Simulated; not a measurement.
# Cu(111) / 3 layers graphene / Cu(111): current against voltage, part 2 of 2

Aim: the current through Cu(111) / 3 layers graphene / Cu(111) against voltage, with the density solved under bias.

unnamed code; plane-wave DFT, PBE+D3(BJ), PAW files; relaxation of a short slab with its lowest layers held (the session's first sound run).

So far. Step 2 (Relaxation of a short slab): The largest force component on a free atom ends at 0.0079 eV/Å, under the tolerance of 0.03, after 10 steps.

### Step 3. Under bias

Bulk layers are now laid under and over the relaxed middle, so that the leads repeat exactly. The density is solved on a 9×9 mesh with one point along the slab's normal, since vacuum closes the cell; the transmission takes a finer 24×24 mesh, because tunnelling weighs small parts of the zone. The current is taken at 300 K, and the energy step of 0.036 eV resolves that Fermi function; the density is filled with the wider smearing of 0.1 eV, which the coarser mesh needs. The outer part of each lead acts as a reservoir.

This step: plane-wave DFT, PBE, PAW files; density and current solved under bias between two reservoirs (Landauer), middle relaxed in a short slab, bulk layers laid on.

System of this step: Cu(111) / 3 layers graphene / Cu(111). The cell holds 33 atoms: 27 Cu and 6 C. Cell: a = 2.556 Å, b = 2.556 Å, c = 78.714 Å, α = 90.0°, β = 90.0°, γ = 120.0°. It derives from C and Cu. Regions: left lead, 14 atoms (14 Cu); barrier, 6 atoms (6 C); right lead, 13 atoms (13 Cu). Vacuum lies along c.

input.yaml

```yaml
crystal:
  lattice:
    - [2.5561627297, 0.0, 0.0]
    - [-1.2780813649, 2.2137018601, 0.0]
    - [0.0, 0.0, 78.7135570939]
  atoms:
    - { symbol: Cu, position: [0.6666666667, 0.3333333333, 0.0889300428] }
    - { symbol: Cu, position: [0.0, 0.0, 0.1154451465] }
    - { symbol: Cu, position: [0.3333333333, 0.6666666667, 0.1419602502] }
    - { symbol: Cu, position: [0.6666666667, 0.3333333333, 0.1684753539] }
    - { symbol: Cu, position: [0.0, 0.0, 0.1949904576] }
    - { symbol: Cu, position: [0.3333333333, 0.6666666667, 0.2215055613] }
    - { symbol: Cu, position: [0.6666666667, 0.3333333333, 0.248020665] }
    - { symbol: Cu, position: [0.0, 0.0, 0.2745357687] }
    - { symbol: Cu, position: [0.3333333333, 0.6666666667, 0.3010508724] }
    - { symbol: Cu, position: [0.6666666667, 0.3333333333, 0.3275659761] }
    - { symbol: Cu, position: [0.0, 0.0, 0.3540810798] }
    - { symbol: Cu, position: [0.3333333333, 0.6666666667, 0.3805961835] }
    - { symbol: Cu, position: [0.6666666667, 0.3333333333, 0.4065206453] }
    - { symbol: Cu, position: [0.0, 0.0, 0.4323315688] }
    - { symbol: C, position: [0.0, 0.0, 0.4698153807] }
    - { symbol: C, position: [0.3333333333, 0.6666666667, 0.4698307031] }
    - { symbol: C, position: [0.0, 0.0, 0.5126663467] }
    - { symbol: C, position: [0.6666666667, 0.3333333333, 0.5126665964] }
    - { symbol: C, position: [0.0, 0.0, 0.5555192071] }
    - { symbol: C, position: [0.3333333333, 0.6666666667, 0.5555081267] }
    - { symbol: Cu, position: [0.0, 0.0, 0.5935828045] }
    - { symbol: Cu, position: [0.3333333333, 0.6666666667, 0.6194038165] }
    - { symbol: Cu, position: [0.6666666667, 0.3333333333, 0.6459189202] }
    - { symbol: Cu, position: [0.0, 0.0, 0.6724340239] }
    - { symbol: Cu, position: [0.3333333333, 0.6666666667, 0.6989491276] }
    - { symbol: Cu, position: [0.6666666667, 0.3333333333, 0.7254642313] }
    - { symbol: Cu, position: [0.0, 0.0, 0.751979335] }
    - { symbol: Cu, position: [0.3333333333, 0.6666666667, 0.7784944387] }
    - { symbol: Cu, position: [0.6666666667, 0.3333333333, 0.8050095424] }
    - { symbol: Cu, position: [0.0, 0.0, 0.8315246461] }
    - { symbol: Cu, position: [0.3333333333, 0.6666666667, 0.8580397498] }
    - { symbol: Cu, position: [0.6666666667, 0.3333333333, 0.8845548535] }
    - { symbol: Cu, position: [0.0, 0.0, 0.9110699572] }
kpoints:
  mp_grid: { grid: [9, 9, 1] }
hamiltonian:
  xc: pbe
scf:
  occupations: { method: fermi_dirac, width: 0.1 }
  max_iter: 80
output:
  current_voltage:
    leads: [[4, 5], [27, 28]]
    bias: [0.25, 0.5, 1.0]
    kmesh: [24, 24]
    de: 0.036
    electrode_ends: [13, 20]
  write_potential: true
  write_density: true
  volumetric_format: npy
  elf: true
```

Command:

```
> dft run input.yaml --threads 4 --pin off --max-ram 15360MiB --backend cpu --events-out ev --progress --plain --runs-dir out
```

Numbers of over 12 decimals in the logs are rounded to 6 here.

What it wrote:

```text
[...]
Crystal: 33 atoms, lattice volume = 445.407 Å³
Basis set: ecut = 420 eV, 8885 PW (Γ)
Bands: 323, of which v1, the nominal top of the filled ones, is band 269 counted from 1 (268 counted from 0)
Symmetry: 6 space group operations
[...]
k-points: 12 of 81 (time reversal used)
[...]
SCF iter   1: F=—  HF=-180383.172327 eV  |F-HF|=—  |Δ(HF+E_count)|=         —  Δρ=2.96e-3  dr2=2.52e0  ethr=1.77e-3  ⟨swp⟩=5.7  Hψ=13772  notcnv=0  defer=226
[...]
SCF iter  10: F=-180383.108255 eV  HF=-180383.108255 eV  |F-HF|=1.96e-8  |Δ(HF+E_count)|=   3.79e-8  Δρ=2.37e-6  dr2=4.99e-8  ethr=1.86e-11  ⟨swp⟩=11.2  Hψ=20254  notcnv=0
SCF 1 converged in 10 iterations: F = -180383.108255 eV  dr2 = 4.99e-8
[...]
bias +0 V, iteration  1: dr2 1.08e-1 eV, mean Fermi level 12.1498 eV
bias +0 V, iteration  2: dr2 1.88e-2 eV, mean Fermi level 12.1472 eV
bias +0 V, iteration  3: dr2 1.16e-3 eV, mean Fermi level 12.1522 eV
bias +0 V, iteration  4: dr2 9.12e-5 eV, mean Fermi level 12.1530 eV
bias +0 V, iteration  5: dr2 1.07e-4 eV, mean Fermi level 12.1545 eV
bias +0 V, iteration  6: dr2 5.14e-6 eV, mean Fermi level 12.1547 eV
bias +0 V, iteration  7: dr2 2.43e-6 eV, mean Fermi level 12.1550 eV
bias +0 V, iteration  8: dr2 3.75e-7 eV, mean Fermi level 12.1551 eV
bias +0 V, iteration  9: dr2 1.02e-7 eV, mean Fermi level 12.1552 eV
bias +0 V, iteration 10: dr2 3.02e-8 eV, mean Fermi level 12.1552 eV
bias +0.25 V, iteration  1: dr2 2.92e1 eV, mean Fermi level 12.1501 eV
bias +0.25 V, iteration  2: dr2 7.68e0 eV, mean Fermi level 12.1465 eV
bias +0.25 V, iteration  3: dr2 1.62e-2 eV, mean Fermi level 12.1501 eV
bias +0.25 V, iteration  4: dr2 3.96e-4 eV, mean Fermi level 12.1462 eV
bias +0.25 V, iteration  5: dr2 5.01e-5 eV, mean Fermi level 12.1461 eV
bias +0.25 V, iteration  6: dr2 1.57e-5 eV, mean Fermi level 12.1463 eV
bias +0.25 V, iteration  7: dr2 1.02e-6 eV, mean Fermi level 12.1463 eV
bias +0.25 V, iteration  8: dr2 3.00e-7 eV, mean Fermi level 12.1463 eV
bias +0.25 V, iteration  9: dr2 7.02e-8 eV, mean Fermi level 12.1463 eV
bias +0.5 V, iteration  1: dr2 2.63e-4 eV, mean Fermi level 12.1375 eV
bias +0.5 V, iteration  2: dr2 9.07e-5 eV, mean Fermi level 12.1374 eV
bias +0.5 V, iteration  3: dr2 4.57e-5 eV, mean Fermi level 12.1373 eV
bias +0.5 V, iteration  4: dr2 6.06e-6 eV, mean Fermi level 12.1371 eV
bias +0.5 V, iteration  5: dr2 1.29e-6 eV, mean Fermi level 12.1370 eV
bias +0.5 V, iteration  6: dr2 9.40e-8 eV, mean Fermi level 12.1370 eV
bias +1 V, iteration  1: dr2 4.94e-3 eV, mean Fermi level 12.1194 eV
bias +1 V, iteration  2: dr2 9.46e-4 eV, mean Fermi level 12.1197 eV
bias +1 V, iteration  3: dr2 3.25e-4 eV, mean Fermi level 12.1197 eV
bias +1 V, iteration  4: dr2 1.39e-4 eV, mean Fermi level 12.1196 eV
bias +1 V, iteration  5: dr2 3.64e-5 eV, mean Fermi level 12.1195 eV
bias +1 V, iteration  6: dr2 4.63e-6 eV, mean Fermi level 12.1195 eV
bias +1 V, iteration  7: dr2 9.08e-7 eV, mean Fermi level 12.1194 eV
bias +1 V, iteration  8: dr2 1.79e-7 eV, mean Fermi level 12.1194 eV
bias +1 V, iteration  9: dr2 1.79e-8 eV, mean Fermi level 12.1194 eV
transmission: 288 of 2867 steps passed
transmission: 574 of 2867 steps passed
[...]
transmission: 2867 of 2867 steps passed
[...]
SCF converged after 10 iterations
Free energy (F): -180383.108255 eV
[...]
Internal energy: -180382.875677 eV  (E = F + TS)
E sigma→0 (E₀):  -180382.991966 eV
Entropy (-TS):   -0.232577 eV (-7.048 meV/atom)
Fermi energy:    12.145059 eV
[...]
--- Band table (eV; the first three rows and the last of 12) ---
  k-point 0: bands = [... 265 lower, 10.3931, 10.4652, 10.4652, 10.4706, 10.4706, 10.5009, 10.5009, 10.5154, ... 50 higher]
  k-point 1: bands = [... 265 lower, 10.4455, 10.4742, 10.4795, 10.5111, 10.5244, 10.5579, 10.5663, 10.5839, ... 50 higher]
  k-point 2: bands = [... 265 lower, 10.5336, 10.5443, 10.5651, 10.5736, 10.6483, 10.8324, 10.9788, 11.2404, ... 50 higher]
  k-point 11: bands = [... 265 lower, 15.3972, 15.4222, 15.4232, 15.4385, 15.4392, 15.4809, 15.5034, 15.5223, ... 50 higher]
--- Current–voltage curve ---
  leads      : [4, 5] from 7.00 to 29.96 and [27, 28] from 48.76 to 71.71 Å, reservoirs outside 21.61 and 57.10
  electrodes : end at 34.03 and 46.72 Å
  density    : 345 bands, filled at a thermal energy of 1.000e-1 eV; current at 300 K
  bias (V)   current (A)   every other point   every other energy   edges, levels   drop (V)   electrons moved   misfit (meV)   iterations
        +0      0.0000e0            0.0000e0             0.0000e0        0.0000e0     +0.000            0.00e0           57.5   10
     +0.25     1.6866e-9           1.6733e-9            1.6867e-9      1.0420e-14     +0.249           2.23e-3           57.8   9
      +0.5     3.3186e-9           3.3883e-9            3.3188e-9      3.1170e-15     +0.498           4.92e-3           58.1   6
        +1     7.2031e-9           7.4628e-9            7.2033e-9      1.6631e-14     +0.996           1.13e-2           58.7   9
  At 0 V the conductance is 6.8944e-9 S, 1.2184e11 S/m².
  At 0.25, 0.5, 1 V, more electrons lie in bound states, which couple to no lead and are filled by their side, than have moved since 0 V: before a thin film that holds them the field can be low. See output.current_voltage.electrode_ends.
```

It took 15 min on 4 threads of Arm Neoverse V2, shared host; peak memory 4.5 GiB.

Numbers from this step:

```yaml
free_energy: -180383.1083 eV
energy_at_zero_smearing: -180382.9920 eV
fermi_energy: 12.15 eV
conductance_at_0_v: 1.22e11 S/m²
conductance_at_0_v_per_cell: 8.90e-5 G₀
current_at_0p25_v: 1.69e-9 A
voltage_drop_at_0p25_v: 0.2489 V
current_at_0p5_v: 3.32e-9 A
voltage_drop_at_0p5_v: 0.4979 V
current_at_1_v: 7.20e-9 A
voltage_drop_at_1_v: 0.9956 V
cell_area: 5.659 Å²
i_v_at_the_lowest_positive_bias_per_cell: 8.71e-5 G₀
```

Cell area 5.659 Å². Current through one cell, I against bias:

```
bias (V)  current through one cell, I (nA)
   0.000                                 0
   0.250                              1.69
   0.500                              3.32
   1.000                              7.20
```

Curves for up to five of the biases; the window between the two Fermi levels is ±V/2. Transmission per spin, zone mean against energy, zero at the mean Fermi level; read off at these points:

```
energy (eV)     0 V  0.25 V   0.5 V     1 V
     -0.792       -       -       -  8.6e-5
     -0.684       -       -       -  8.0e-5
     -0.576       -       -       -  8.1e-5
     -0.468       -       -  8.2e-5  8.0e-5
     -0.324       -  8.1e-5  8.1e-5  7.8e-5
     -0.216  8.3e-5  8.3e-5  8.1e-5  7.6e-5
     -0.108  8.6e-5  8.5e-5  8.2e-5  7.7e-5
      0.000  8.9e-5  8.7e-5  8.2e-5  7.8e-5
      0.108  9.4e-5  8.9e-5  8.8e-5  8.2e-5
      0.216  1.0e-4  1.0e-4  9.5e-5  9.6e-5
      0.324       -  1.2e-4  1.2e-4  1.1e-4
      0.468       -       -  1.7e-4  1.6e-4
      0.576       -       -       -  2.4e-4
      0.684       -       -       -  3.3e-4
      0.792       -       -       -  3.7e-4
```

The open channels of the leads at 0 V, zone mean by energy, zero at the Fermi level:

```
energy (eV)  channels left  channels right
     -0.288          0.797           0.797
     -0.252          0.797           0.797
     -0.216          0.797           0.797
     -0.180          0.786           0.786
     -0.144          0.786           0.786
     -0.108          0.786           0.786
     -0.072          0.786           0.786
     -0.036          0.786           0.786
      0.000          0.786           0.786
      0.036          0.786           0.786
      0.072          0.807           0.807
      0.108          0.807           0.807
      0.144          0.807           0.807
      0.180          0.807           0.807
      0.216          0.786           0.786
      0.252          0.807           0.807
      0.288          0.807           0.807
```

Hartree potential energy less that at 0 V, planar mean against z:

```
z (Å)  0.25 V (eV)  0.5 V (eV)  1 V (eV)
    0      -0.0095     -0.0194   -0.0412
    2       0.0369      0.0732     0.145
    4       0.0831       0.165     0.330
    6        0.116       0.231     0.463
    8        0.116       0.231     0.464
   10        0.116       0.231     0.464
   12        0.116       0.232     0.464
   14        0.116       0.232     0.464
   16        0.116       0.232     0.464
   18        0.116       0.231     0.463
   20        0.115       0.231     0.462
   22        0.116       0.231     0.463
   24        0.116       0.232     0.464
   26        0.116       0.232     0.464
   28        0.116       0.232     0.464
   30        0.116       0.232     0.464
   32        0.116       0.231     0.463
   34        0.116       0.231     0.463
   36       0.0988       0.204     0.432
   38       0.0898       0.189     0.405
   40       0.0726       0.157     0.339
   42      0.00896      0.0188    0.0261
   44      -0.0586      -0.130    -0.315
   46       -0.131      -0.264    -0.530
   48       -0.132      -0.264    -0.530
   50       -0.133      -0.267    -0.534
   52       -0.134      -0.268    -0.535
   54       -0.134      -0.268    -0.535
   56       -0.133      -0.267    -0.534
   58       -0.132      -0.265    -0.529
   60       -0.132      -0.265    -0.529
   62       -0.133      -0.267    -0.533
   64       -0.134      -0.268    -0.537
   66       -0.134      -0.269    -0.537
   68       -0.134      -0.268    -0.535
   70       -0.133      -0.267    -0.535
   72       -0.134      -0.268    -0.536
   74       -0.117      -0.232    -0.466
   76      -0.0724      -0.144    -0.293
   78      -0.0261     -0.0523    -0.108
```

Electrostatic potential energy in the ca plane at fractional y = 0.000, with atoms of Cu and C within 0.2 Å of it. With pseudopotentials it is smooth inside the atoms' cores, unlike the true potential.

Ten even steps from '0' (-43 eV) to '9' (16 eV), each cell a mean:
```
10048999999999996100489983016999995005999997
42379988999988998423799997458999997557999998
87799876799877899877999998789999998888999999
99999865689755799999999998789999998888999999
88899865789866899888999998789999998888999999
64589988899888898645899998678999998668999998
20158999999999996201589984127999996116999997
00038999999999995000489982006999984003899996
```
Columns run along c (16.0 Å, from fractional 0.35 to 0.55 of the cell; values clipped at the 3rd and 97th percentile), rows up along a (2.6 Å). Atoms in or near the plane, at fractional coordinates: Cu at (0.35, 0.00), Cu at (0.43, 0.00), C at (0.47, 0.00), C at (0.51, 0.00).

ELF in the ca plane at fractional y = 0.000, with atoms of Cu and C within 0.2 Å of it. It is the smooth field of the valence electrons, not physical close to the nuclei.

Ten even steps from '0' (0.02) to '9' (0.86), each cell a mean:
```
47522322222222222475210376347510267447620157
23212211122211221232110268887510168888620147
11122111122111122111110157886300147887410036
22222112112122112222210135665200035665310025
21122111122111122222210146775300146776410035
12212211122111121222110268997410158998510047
36422222222222222364210267567510267667620157
59721332222223322597210375027610266116620157
```
Columns run along c (16.0 Å, from fractional 0.35 to 0.55 of the cell), rows up along a (2.6 Å). Atoms in or near the plane, at fractional coordinates: Cu at (0.35, 0.00), Cu at (0.43, 0.00), C at (0.47, 0.00), C at (0.51, 0.00).

Valence density in the ca plane at fractional y = 0.000, with atoms of Cu and C within 0.2 Å of it. It is the smooth field of the valence electrons, not physical close to the nuclei.

Values in e/Å³, 5 rows by 16 columns, each cell a mean:
```
15  1  0  0  0  0 13  3  0  1  1  0  1  1  0  0
 1  0  1  0  1  0  1  0  0  1  0  0  0  1  0  0
 0  0  1  0  1  0  0  0  0  1  0  0  0  1  0  0
 3  0  0  0  0  0  3  1  0  1  0  0  1  1  0  0
28  2  0  0  0  0 25  5  0  1  1  0  1  1  0  0
```
Columns run along c (16.0 Å, from fractional 0.35 to 0.55 of the cell), rows up along a (2.6 Å). Atoms in or near the plane, at fractional coordinates: Cu at (0.35, 0.00), Cu at (0.43, 0.00), C at (0.47, 0.00), C at (0.51, 0.00).

The biased cycles converged, and the potential of a lead differs from one period to the next by at most 59 meV, more than the few hundredths of an eV wanted.

By hand: at 1 V the transmission averages 9.1e-5 per spin between −V/2 and V/2, so I ≈ G0 T V = 7.748×10⁻⁵ S × 9.1e-5 × 1 V = 7.1e-9 A, against 7.2e-9 A from the program's sum.

### Step 4. Differences of the sweep

This step: plane-wave DFT, PBE, PAW files; density and current solved under bias between two reservoirs (Landauer), differences of the sweep.

dI/dV by differences against bias:

```
bias (V)  dI/dV by differences (G0 a cell)
   0.125                            8.7e-5
   0.375                            8.4e-5
   0.750                            1.0e-4
```

### Step 5. Summary of results

| Quantity | Value |
| --- | --- |
| conductance at 0 V | 1.2e11 S/m² |
| current density at 0.25 V | 2.98e10 A/m² |
| current density at 0.5 V | 5.86e10 A/m² |
| current density at 1 V | 1.27e11 A/m² |
| voltage drop at 1 V | 0.996 V |

In words: The junction passes 1.3e11 A/m² at 1 V and has a conductance of 1.2e11 S/m² at 0 V. With 8.9e-5 G0 per surface cell the junction is in the tunnelling regime. 99.6 % of the bias falls between the cuts in the two leads at 1 V, the rest at the reservoirs. I/V changes by a factor of 1.1 from 0.25 to 1 V: the curve is close to ohmic. At 0.25 V, 0.5 V and 1 V over twice as many electrons sit in bound states, filled by the side they lie on, as have moved at the junction, so that rule weighs in the charge and the field there. The leads' potential fails to repeat by up to 59 meV, more than the few hundredths of an eV wanted. On every other k-point the current differs by up to 3.6 % (at 1 V), a sign, though no proof, that the mesh serves. Near the Fermi level graphene has states only about the K points; elsewhere in the zone it is a barrier, so the current depends on which wavevectors the leads offer. The graphene is strained by 3.9 % in plane.

[Logs are printed without paths, hosts, clocks, repeated set-up lines and the standing remarks that a program may print on its own settings, such as how far it seeks lower states.]

[Hosts, paths, dates, database ids (printed as entryN), source tags and the programs' standing remarks are cut or masked in the printed files.]
